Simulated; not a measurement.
# The Ta2NOS MXene monolayer between two gates

How does the Ta2NOS MXene monolayer take up charge from its gate?

Calculated with an electronic-structure code; plane-wave DFT, PBE-D3(BJ), built-in PAW.

### 1. The structure

The cell holds 5 atoms: 1 S, 2 Ta, 1 N and 1 O. Cell: a = 3.155 Å, b = 3.155 Å, c = 42.033 Å, α = 90.0°, β = 90.0°, γ = 120.0°. Vacuum lies along c.

### 2. Relaxing the slab

The starting cell is a guess, so the in-plane lattice and the atoms are relaxed first, with the slab cut off from its images along the normal.

File input.yaml:

```yaml
crystal:
  lattice:
    - [3.15458, 0.0, 0.0]
    - [-1.57729, 2.7319464183, 0.0]
    - [0.0, 0.0, 42.0329259406]
  atoms:
    - { symbol: S, position: [0.3333333333, 0.6666666667, 0.434183431] }
    - { symbol: Ta, position: [0.6666666667, 0.3333333333, 0.4776581188], spin: 1.0 }
    - { symbol: "N", position: [0.0, 0.0, 0.5072709328] }
    - { symbol: Ta, position: [0.3333333333, 0.6666666667, 0.536883747], spin: 1.0 }
    - { symbol: O, position: [0.6666666667, 0.3333333333, 0.565816569] }
  periodic: [true, true, false]
magnetization:
  spin_polarized: true
kpoints:
  mp_grid: { grid: [12, 12, 1] }
hamiltonian:
  xc: pbe
  dispersion: d3bj
scf:
  occupations: { method: fermi_dirac, width: 0.05 }
  convergence: { dr2_threshold: 1.0e-09 }
relax:
  f_tol: 0.004
  max_steps: 90
  cell: {}
output:
  write_potential: true
  write_density: true
  volumetric_format: npy
```

On the command line:

```bash
> dft run input.yaml --threads 4 --pin off --max-ram 12288MiB --backend cpu --events-out ev --progress --plain --runs-dir out
```

Numbers of over 12 decimals in the logs are rounded to 6 here.

The log of the run:

```text
Warning: relax.cell: scf.convergence.dr2_threshold = 1e-9 eV is looser than the 2.07235169745e-10 eV advised for a relaxation that steers and ends on the stress (1e-10 eV for each atom of the cell: 5, times the square of relax.cell.stress_2d_tol = 0.05 N/m over 15.5 Å (the atoms' height at the walk's start and 5 Å past either face), 3.219e-2 GPa, over a crystal's default 0.05). What an SCF threshold leaves in a stress goes as its square root, and in the free energy as the threshold itself, and one threshold admits the most on a small cell: [figures from the program's tests cut] Set scf.convergence.dr2_threshold to 2.07235169745e-10 eV or tighter. [rest of the remark cut]
Engine: dft, aarch64-unknown-linux-gnu
Pseudopotentials: kind: paw
Pseudopotential: S, paw, valence charge 6, recommended cutoff 420 eV (normal), S.paw
Pseudopotential: Ta, paw, valence charge 13, recommended cutoff 420 eV (normal), Ta.paw
Pseudopotential: N, paw, valence charge 5, recommended cutoff 420 eV (normal), N.paw
Pseudopotential: O, paw, valence charge 6, recommended cutoff 420 eV (normal), O.paw
Functional definition: PBE
  parameter kappa = 0.804
  parameter beta = 0.066725
  exchange = pbe_x(kappa = kappa, mu = beta*pi^2/3)
  correlation = pbe_c(beta = beta)
Crystal: 5 atoms, lattice volume = 362.246 Å³
Basis set: ecut = 420 eV, 6993 PW (Γ), exchange–correlation on 48×48×576 points (8 copies of the dense FFT grid, shifted against one another)
Bands: 28, of which v1, the nominal top of the filled ones, is band 22 counted from 1 (21 counted from 0)
Symmetry: 6 space group operations
Space group: P3m1 (ITA 156), of the structure as read, at distance tolerance 7.1e-5 Å
Magnetic group: BNS 156.49 (UNI 1279), of the structure as read, at distance tolerance 7.1e-5 Å
k-points: 19 of 144 (time reversal used)
Non-local potential: S, projectors of the file, l = 0: 2, l = 1: 2, l = 2: 2
Non-local potential: Ta, projectors of the file, l = 0: 3, l = 1: 2, l = 2: 2, l = 3: 1
Non-local potential: N, projectors of the file, l = 0: 2, l = 1: 2, l = 2: 1
Non-local potential: O, projectors of the file, l = 0: 2, l = 1: 2, l = 2: 1
PAW form: soft (Blöchl's): semilocal exchange-correlation on the pseudo side does not see the compensation charge
PAW one-centre angular grid: S, 110 points (default); XC on 64 Gauss nodes
PAW one-centre angular grid: Ta, 590 points (default); XC on 64 Gauss nodes
PAW one-centre angular grid: N, 110 points (default); XC on 64 Gauss nodes
PAW one-centre angular grid: O, 110 points (default); XC on 64 Gauss nodes
Initial density: superposition of atomic densities (neutral atoms: chi_scale 0, normalization atom)
Starting moments: Σ|m| = 2 μB on 2 of 5 sites
Initial wavefunctions: pseudopotential atomic-orbital guess
Functional: x = pbe(κ = 0.804, μ = 0.219515), c = pbe(β = 0.066725)
SCF iter   1: F=—  HF=-21726.428009 eV  |F-HF|=—  |Δ(HF+E_count)|=         —  Δρ=2.92e-2 (↑2.92e-2 ↓2.64e-2)  dr2=1.35e1  dr2_m=1.42e-1  M=0.633 μB ∫|m|=0.803 μB  β_m=0.30  ethr=3.10e-3  ⟨swp⟩=15.0  Hψ=8385  notcnv=0
Mixer restart at iter 1: flushing history
preconditioner: auto → LDOS  [metal: Δε(μ)=0.048 eV  Ē_g=10.693 eV  σ=0.050 eV  W_gap=0.22  n_scr=24 (ndim 8)  ℏωp=10.1 eV  f_vac=0.783  D(μ)=2.27/eV (n_scr^D=14)]
spin=Collinear: LDOS preconditioning applied to the charge; magnetization (m = ρ↑ − ρ↓) channel mixes plain (no charge-response kernel on spin).
SCF iter   2: F=—  HF=-21724.322331 eV  |F-HF|=—  |Δ(HF+E_count)|=    2.11e0  Δρ=1.80e-2 (↑1.80e-2 ↓1.54e-2)  dr2=5.03e0  dr2_m=9.39e-2  M=0.447 μB ∫|m|=0.643 μB  β_m=0.52  ethr=3.10e-3  ⟨swp⟩=3.9  Hψ=2536  notcnv=0  defer=27
SCF iter   3: F=—  HF=-21723.351208 eV  |F-HF|=—  |Δ(HF+E_count)|=   9.71e-1  Δρ=4.02e-3 (↑4.02e-3 ↓3.53e-3)  dr2=1.22e-1  dr2_m=1.32e-2  M=0.184 μB ∫|m|=0.325 μB  β_m=0.63  ethr=3.10e-3  ⟨swp⟩=5.3  Hψ=3054  notcnv=0  defer=27
SCF iter   4: F=—  HF=-21723.414724 eV  |F-HF|=—  |Δ(HF+E_count)|=         —  Δρ=2.02e-3 (↑2.02e-3 ↓1.57e-3)  dr2=1.29e-2  dr2_m=7.62e-3  M=0.038 μB ∫|m|=0.108 μB  β_m=0.63  ethr=2.84e-4  ⟨swp⟩=4.1  Hψ=2676  notcnv=0  defer=21
SCF iter   5: F=—  HF=-21723.417493 eV  |F-HF|=—  |Δ(HF+E_count)|=   2.77e-3  Δρ=7.30e-4 (↑7.30e-4 ↓6.17e-4)  dr2=6.52e-4  dr2_m=1.37e-3  M=0.016 μB ∫|m|=0.054 μB  β_m=0.75  ethr=3.00e-5  ⟨swp⟩=3.6  Hψ=2413  notcnv=0  defer=21
SCF iter   6: F=—  HF=-21723.418583 eV  |F-HF|=—  |Δ(HF+E_count)|=   1.09e-3  Δρ=2.30e-4 (↑1.95e-4 ↓2.30e-4)  dr2=2.06e-4  dr2_m=1.27e-4  M=0.004 μB ∫|m|=0.018 μB  β_m=0.79  ethr=1.52e-6  ⟨swp⟩=3.6  Hψ=2587  notcnv=0  defer=21
SCF iter   7: F=—  HF=-21723.418667 eV  |F-HF|=—  |Δ(HF+E_count)|=   8.36e-5  Δρ=8.12e-5 (↑5.41e-5 ↓8.12e-5)  dr2=7.07e-5  dr2_m=1.02e-5  M=0.001 μB ∫|m|=0.005 μB  β_m=0.75  ethr=4.78e-7  ⟨swp⟩=4.1  Hψ=2797  notcnv=0  defer=21
SCF iter   8: F=—  HF=-21723.418660 eV  |F-HF|=—  |Δ(HF+E_count)|=   6.74e-6  Δρ=2.42e-5 (↑2.42e-5 ↓1.58e-5)  dr2=2.82e-6  dr2_m=1.02e-6  M=-0.000 μB ∫|m|=0.001 μB  β_m=0.84  ethr=1.64e-7  ⟨swp⟩=3.3  Hψ=2025  notcnv=0  defer=21
SCF iter   9: F=—  HF=-21723.418663 eV  |F-HF|=—  |Δ(HF+E_count)|=   3.14e-6  Δρ=7.72e-6 (↑6.30e-6 ↓7.72e-6)  dr2=5.06e-7  dr2_m=4.88e-8  M=-0.000 μB ∫|m|=0.000 μB  β_m=0.77  ethr=6.56e-9  ⟨swp⟩=3.4  Hψ=2532  notcnv=0  defer=21
SCF iter  10: F=—  HF=-21723.418663 eV  |F-HF|=—  |Δ(HF+E_count)|=   3.33e-8  Δρ=1.83e-6 (↑1.74e-6 ↓1.83e-6)  dr2=1.04e-8  dr2_m=7.53e-9  M=-0.000 μB ∫|m|=0.000 μB  β_m=0.83  ethr=1.18e-9  ⟨swp⟩=3.5  Hψ=2391  notcnv=0  defer=21
SCF iter  11: F=—  HF=-21723.418663 eV  |F-HF|=—  |Δ(HF+E_count)|=   1.07e-7  Δρ=5.34e-7 (↑5.34e-7 ↓4.58e-7)  dr2=2.29e-9  dr2_m=3.25e-10  M=-0.000 μB ∫|m|=0.000 μB  β_m=0.82  ethr=2.42e-11  ⟨swp⟩=3.7  Hψ=2644  notcnv=0  defer=21
SCF iter  12: F=-21723.418663 eV  HF=-21723.418663 eV  |F-HF|=2.76e-10  |Δ(HF+E_count)|=   1.85e-8  Δρ=1.58e-7 (↑1.25e-7 ↓1.58e-7)  dr2=2.43e-10  dr2_m=3.16e-11  M=-0.000 μB ∫|m|=0.000 μB  ethr=2.33e-12  ⟨swp⟩=10.6  Hψ=9481  notcnv=0
WARN: the starting moments were not kept: the SCF closed with an absolute magnetisation of 1.1e-5 μB, where they sum to 2 μB in size (2 sites). That is at most 0.1 of that sum. Measured as dr2_m measures the in/out step, that magnetisation stands 1.0e-11 eV from none, at or under the dr2_threshold of 1.0e-9 eV: it is no larger than a step whose dr2_m would equal this threshold. The system may hold no moment; this SCF [...]
SCF 1 converged in 12 iterations: F = -21723.418663 eV  dr2 = 2.43e-10
[...]
relax step   7: F+E_penalty+E_count = -21724.00362360 eV  Δ(F+E_penalty+E_count) = -6.570e-5 eV  max|allowed force component| = 6.097e-4 eV/Å  Δτ_max = 0.0012 Å  P = +0.004 N/m  Ω = 370.508 Å³  energy of the carried Pulay correction = -3.459e-3 eV  fix = [c, alpha, beta]  reactions: c +0.000 N/m  (6 SCF iters, accepted)
[...]
relax step   8: F+E_penalty+E_count = -21724.00751942 eV  Δ(F+E_penalty+E_count) = -3.896e-3 eV  max|allowed force component| = 7.855e-4 eV/Å  Δτ_max = 0.0000 Å  P = +0.089 N/m  Ω = 370.508 Å³  fix = [c, alpha, beta]  reactions: c +0.000 N/m  stress off target by 8.88e-2 N/m on what of the cell is left free  SCF on the basis re-selected at this cell (its energy is not comparable with the rows above)  (6 SCF iters)
[...]
relax step   9: F+E_penalty+E_count = -21724.00744269 eV  Δ(F+E_penalty+E_count) = +7.673e-5 eV  max|allowed force component| = 1.585e-3 eV/Å  Δτ_max = 0.0006 Å  P = -0.011 N/m  Ω = 370.726 Å³  energy of the carried Pulay correction = -9.004e-5 eV  fix = [c, alpha, beta]  reactions: c -0.000 N/m  (6 SCF iters, accepted)
iter 1 solved again at ethr=1.71e-7 eV; its pass at ethr=3.10e-3 eV (dr2=7.35e-5 eV) is discarded
SCF iter   1: F=—  HF=-21724.007520 eV  |F-HF|=—  |Δ(HF+E_count)|=         —  Δρ=7.46e-7 (↑7.46e-7 ↓7.22e-7)  dr2=1.83e-9  dr2_m=2.08e-11  M=-0.000 μB ∫|m|=0.000 μB  β_m=0.65  ethr=1.71e-7  ⟨swp⟩=7.7  Hψ=15184  notcnv=0
eigensolver tolerance schedule: the retry pair's looser diagonalisation over-reported the residual by 40193.08 of it (diagonalisation noise at an unbounded share of the residual, at the tolerance the schedule requests for it); recorded, not acted on — ethr = c·dr2/N_el stays at c = 1.0e-1
preconditioner: auto → LDOS  [metal: Δε(μ)=0.103 eV  Ē_g=9.974 eV  σ=0.050 eV  W_gap=0.46  n_scr=22 (ndim 8)  ℏωp=10.0 eV  f_vac=0.800  D(μ)=1.27/eV (n_scr^D=10)]
spin=Collinear: LDOS preconditioning applied to the charge; magnetization (m = ρ↑ − ρ↓) channel mixes plain (no charge-response kernel on spin).
SCF iter   2: F=—  HF=-21724.007516 eV  |F-HF|=—  |Δ(HF+E_count)|=   3.68e-6  Δρ=3.86e-7 (↑3.46e-7 ↓3.86e-7)  dr2=1.07e-9  dr2_m=6.03e-12  M=-0.000 μB ∫|m|=0.000 μB  β_m=0.42  ethr=4.25e-12  ⟨swp⟩=7.9  Hψ=5486  notcnv=0
SCF iter   3: F=—  HF=-21724.007516 eV  |F-HF|=—  |Δ(HF+E_count)|=  1.27e-10  Δρ=2.36e-7 (↑2.12e-7 ↓2.36e-7)  dr2=2.28e-10  dr2_m=4.65e-12  M=-0.000 μB ∫|m|=0.000 μB  β_m=0.71  ethr=2.49e-12  ⟨swp⟩=3.2  Hψ=2011  notcnv=0
SCF iter   4: F=-21724.007516 eV  HF=-21724.007516 eV  |F-HF|=5.46e-11  |Δ(HF+E_count)|=  2.29e-10  Δρ=6.56e-8 (↑6.56e-8 ↓5.56e-8)  dr2=3.69e-11  dr2_m=5.78e-13  M=-0.000 μB ∫|m|=0.000 μB  ethr=1.00e-12  ⟨swp⟩=16.1  Hψ=10059  notcnv=0
the starting moments were not kept: the SCF closed with an absolute magnetisation of 1.1e-6 μB, where they sum to 2 μB in size (2 sites). That is at most 0.1 of that sum. Measured as dr2_m measures the in/out step, that magnetisation stands 1.4e-13 eV from none, at or under the dr2_threshold of 1.0e-9 eV: it is no larger than a step whose dr2_m would equal this threshold.
SCF 10 converged in 4 iterations: F = -21724.007516 eV  dr2 = 3.69e-11
relax step  10: F+E_penalty+E_count = -21724.00751620 eV  Δ(F+E_penalty+E_count) = -7.351e-5 eV  max|allowed force component| = 1.571e-3 eV/Å  Δτ_max = 0.0000 Å  P = -0.010 N/m  Ω = 370.726 Å³  fix = [c, alpha, beta]  reactions: c -0.000 N/m  stress off target by 9.71e-3 N/m on what of the cell is left free  SCF on the basis re-selected at this cell (its energy is not comparable with the rows above)  (4 SCF iters)
basis re-selected at this cell: Δ(F+E_penalty+E_count) = -7.351e-5 eV, ΔP = +0.001 N/m vs the last step (what re-selecting the basis moved, of the pressure what is left beyond the Pulay correction that the steps carried, after the strain that the cell walked since its last selection, with what the two solves' SCF thresholds leave and, on support functions, any second-order correction that the steps lacked; it is no m [...]
WARN: The input density's exchange-correlation potential varies sharply where the density is thin. Do not read a vacuum level from v_tot or v_xc, or from such a field of the output density. On a cell that repeats whose density bears no net charge and no dipole along the vacuum's axis use v_es (v_loc + v_h of the components); under efield.dipole_correction with no amplitude use v_es + v_field, which holds any external [...]
SCF converged after 4 iterations
Magnetization: -0.0000 μB (21.5000 up, 21.5000 down)
Absolute magnetization: 0.0000 μB (∫|ρ↑−ρ↓|, with the PAW one-centre terms)
Spin contamination: 0.0000 ħ² per cell (⟨S²⟩ above its minimum at these occupations)
Per-site moments (μB) at R_I (Å): [(1.044866391566596e-7, 1.012520), (-1.326965467169343e-7, 0.915861), (1.747567168938246e-7, 0.887504), (-1.232782882480173e-7, 0.874857), (1.3898526348676238e-7, 0.874857)]
Free energy (F): -21724.007516 eV
Harris-Foulkes:  -21724.007516 eV  (|F-HF|=5.46e-11)
Internal energy: -21723.997231 eV  (E = F + TS)
E sigma→0 (E₀):  -21724.002374 eV
Entropy (-TS):   -0.010285 eV (-2.057 meV/atom)
Fermi energy:    -5.019193 eV
--- Per-component energies (eV) ---
  E_band       = -1127.744143
  E_kinetic    = 1149.337805
  E_local      = -164305.570768  (includes V_loc(G=0)·N_el)
  E_nonlocal   = 150.804595
  E_hartree    = 81416.477951
  E_xc         = -670.049781
  E_vxc        = -668.980989  (∫ρ·V_xc dr)
  E_paw        = -17679.223494  (= ΣΔE_a)
  E_vpaw       = -286.293371  (= ΣTr[D̂ρ^β])
  E_aug_tail   = 0.002879  (compensation charges beyond the density's cutoff)
  E_ewald      = 78215.687314
  E_disp       = -1.463733  (pairwise vdW)
  E_smearing   = -0.010285  (= −TS)
  E_closure    = 0.000000  (closes the sum)
  Σ components = -21724.007516   (vs F -21724.007516, Δ=0.00e0)
--- Forces (eV/Å), atoms counted from 1 ---
  atom   1  S      0.00000000     0.00000000     0.00026720
  atom   2  Ta    -0.00000000     0.00000000     0.00091540
  atom   3  N      0.00000000     0.00000000    -0.00016455
  atom   4  Ta     0.00000000    -0.00000000     0.00055606
  atom   5  O      0.00000000    -0.00000000    -0.00157075
  max |Σ_I F_I| component: 3.36e-6 eV/Å
--- 2D stress c σ (N/m, compression-positive) ---
       -0.009713       0.000000      -0.000000
       -0.000000      -0.009713       0.000000
       -0.000000       0.000000      -0.000000
  P = ½ c Tr σ = -0.0097 N/m
--- Band table (eV; the first three rows and the last of 38) ---
  k-point 0 ↑: bands = [... 18 lower, -6.7282, -6.7282, -6.2195, -6.2195, -5.6943, -4.1079, -3.6506, -3.6506, ... 2 higher]
  k-point 1 ↑: bands = [... 18 lower, -7.2743, -7.0325, -6.2318, -5.7992, -5.4289, -4.0314, -3.5620, -3.4878, ... 2 higher]
  k-point 2 ↑: bands = [... 18 lower, -7.7691, -7.2855, -6.6830, -5.2630, -4.9499, -3.8902, -3.1959, -3.0758, ... 2 higher]
  k-point 18 ↓: bands = [... 18 lower, -9.4816, -8.9414, -5.4955, -4.7732, -4.5183, -2.8316, -2.4771, -2.1358, ... 2 higher]
  the weakly bound empty levels are not read free of the cell's end (no_gap_told)
--- Relaxed structure (8 steps of the walk, 8 accepted, 2 SCFs on fresh bases) ---
  F+E_penalty+E_count = -21724.00751620 eV   max|allowed force component| = 1.571e-3 eV/Å   (the final SCF, on the basis selected at the relaxed cell)
  cell:  # Å, volume = 370.7262 Å³
    - [3.191292, 0, 0]
    - [-1.595646, 2.763740, 0]
    - [0, 0, 42.0329259406]
  atoms:
    - { symbol: S, position: [0.333333, 0.666667, 0.440241] }
    - { symbol: Ta, position: [0.666667, 0.333333, 0.478825] }
    - { symbol: N, position: [2.925767871677622e-19, 5.851535743354576e-19, 0.508299] }
    - { symbol: Ta, position: [0.333333, 0.666667, 0.534730] }
    - { symbol: O, position: [0.666667, 0.333333, 0.559719] }
```

The job ended after 2 min (4 threads of Arm Neoverse V2, shared host; peak memory 0.89 GiB).

Relaxation path:

| step | energy less that of the first step (eV) | largest force component (eV/Å) | volume (Å³) |
| --- | --- | --- | --- |
| 1 | 0.0000 | 2.4955 | 362.25 |
| 2 | -0.5148 | 0.7066 | 362.08 |
| 3 | -0.5107 | 1.3432 | 376.62 |
| 4 | -0.5839 | 0.1617 | 370.39 |
| 5 | -0.5849 | 0.0378 | 370.26 |
| 6 | -0.5849 | 0.0288 | 370.61 |
| 7 | -0.5850 | 0.0006 | 370.51 |
| 8* | -0.5889 | 0.0008 | 370.51 |
| 9 | -0.5888 | 0.0016 | 370.73 |
| 10* | -0.5889 | 0.0016 | 370.73 |

Relaxation steps marked * repeat the geometry before them on a plane-wave basis chosen anew for their cell, so energy and pressure can jump there.

Forces are held to the 6 operations that the run works with; a distortion that breaks them can't arise in this run.

| cell as run | before | after | change |
| --- | --- | --- | --- |
| a (Å) | 3.155 | 3.191 | +1.2 % |
| b (Å) | 3.155 | 3.191 | +1.2 % |

The atoms that moved most (Å, along periodic axes as changes of fractional coordinates times the final cell, across vacuum about the mean position):

| atom | dx | dy | dz | length |
| --- | --- | --- | --- | --- |
| O5 | 0.000 | 0.000 | -0.256 | 0.256 |
| S1 | 0.000 | 0.000 | 0.255 | 0.255 |
| Ta4 | 0.000 | 0.000 | -0.091 | 0.091 |
| Ta2 | 0.000 | 0.000 | 0.049 | 0.049 |
| N3 | 0.000 | 0.000 | 0.043 | 0.043 |

Final coordinates:

```xyz
5
Lattice="3.1913 0.0000 0.0000 -1.5956 2.7637 0.0000 0.0000 0.0000 42.0329" Properties=species:S:1:pos:R:3
S     0.0000    1.8425   18.5046
Ta    1.5956    0.9212   20.1264
N     0.0000    0.0000   21.3653
Ta    0.0000    1.8425   22.4763
O     1.5956    0.9212   23.5266
```

This step gave:

```
energy at zero smearing : -21724.0024 eV
```

The lattice constant a goes from 3.155 to 3.191 Å.

(Continued in part 2 of 3.)

[Logs are printed without paths, hosts, clocks, repeated set-up lines and the standing remarks that a program may print on its own settings, such as how far it seeks lower states.]

[Hosts, paths, dates, database ids (printed as entryN), source tags and the programs' standing remarks are cut or masked in the printed files.]

[Maps of the electrostatic potential energy from the program leave out the sawtooth potential of an applied field or a dipole correction, so their vacuum need not be flat; planar profiles and work functions include it.]
